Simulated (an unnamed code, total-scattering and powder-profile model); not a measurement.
**Local structure from G(r)**

The sample is crystalline VRuC2. Simulated PDF in the usual small-box form: Gaussian pair peaks weighted by bi bj/⟨b⟩² (atomic numbers for X-rays), the baseline −4πρ₀r, resolution damping and a Fourier cut at Qmax. Settings: X-ray weights (bi = Z), Uiso Ru 0.0089, V 0.0128, C 0.015 Å², Qmax 27 Å⁻¹, Qdamp 0.04 Å⁻¹, Qbroad 0.01 Å⁻¹, δ₂ 0 Å², r up to 10.0 Å.

r in Å, G in Å⁻²: 0.90 -1.2, 1.05 -1.4, 1.20 -1.6, 1.35 -1.8, 1.50 -2.0, 1.65 -2.1, 1.80 -1.9, 1.95 -0.5, 2.10 0.9, 2.25 -0.4, 2.40 -2.4, 2.55 -3.1, 2.70 -1.6, 2.85 5.7, 3.00 11.8, 3.15 4.8, 3.30 -2.3, 3.45 -3.3, 3.60 -2.2, 3.75 -2.4, 3.90 -3.7, 4.05 -2.5, 4.20 0.7, 4.35 -0.6, 4.50 -2.6, 4.65 -0.4, 4.80 0.2, 4.95 0.7, 5.10 8.3, 5.25 9.9, 5.40 -0.4, 5.55 -6.2, 5.70 -6.3, 5.85 -2.3, 6.00 1.8, 6.15 -0.5, 6.30 -1.4, 6.45 0.0, 6.60 4.2, 6.75 5.3, 6.90 -0.3, 7.05 -3.4, 7.20 -3.7, 7.35 -3.1, 7.50 -3.9, 7.65 -1.8, 7.80 7.6, 7.95 13.0, 8.10 1.6, 8.25 -7.2, 8.40 -7.0, 8.55 -4.5, 8.70 -1.4, 8.85 3.4, 9.00 6.1, 9.15 0.9, 9.30 -1.7, 9.45 1.8, 9.60 1.0, 9.75 -0.7, 9.90 -0.4

**Question.** Assign the peaks at low r and give the coordination.

| maximum (Å) | G (Å⁻²) | heaviest pairs near it |
| --- | --- | --- |
| 2.11 | 0.9 | Ru–C 2.112 to 2.135 Å, 6 per Ru on average; V–C 2.112 to 2.135 Å, 6 per V on average |
| 2.99 | 11.8 | Ru–V 3.004 Å, 8 per Ru on average; Ru–Ru 2.987 Å, 4 per Ru on average |
| 3.66 | -2.0 | Ru–C 3.672 Å, 8 per Ru on average; V–C 3.672 Å, 8 per V on average |
| 4.24 | 1.0 | Ru–Ru 4.224 to 4.271 Å, 6 per Ru on average; V–V 4.224 Å, 4 per V on average |

Weights bi bj/⟨b⟩² an atom pair: Ru–Ru 4.96, Ru–V 2.59, Ru–C 0.68, V–V 1.36, V–C 0.35, C–C 0.09.

Further pairs under 3.3 Å, not among the heaviest above: V–V 2.987 Å, 4 per V; C–C 2.987 Å, 4 per C; C–C 3.004 Å, 8 per C.

Below the shortest distance G follows −4πρ₀r with ρ₀ = 0.1050 Å⁻³, a slope of -1.319 Å⁻³. The cut at Qmax adds ripples of period 2π/Qmax = 0.23 Å.

The structure:

Space group P4/mmm (no. 123), a = 2.9870 Å, c = 4.2709 Å.

| site | atom | x | y | z |
| --- | --- | --- | --- | --- |
| 1a | Ru | 0 | 0 | 0 |
| 1d | V | 1/2 | 1/2 | 1/2 |
| 1c | C | 1/2 | 1/2 | 0 |
| 1b | C | 0 | 0 | 1/2 |

The structure is made up (other elements in a known structure type) and was relaxed with DFT (PBE) in that symmetry; it need not be stable.

Measured cost: 13 s on 4 threads of Arm Neoverse V2, shared host (unnamed code, cell relaxation, PBE, spin-polarised, VRuC2, 4 atoms, k-mesh 9×9×7, cutoff 420 eV).

[A formula made up here can match a known compound.]
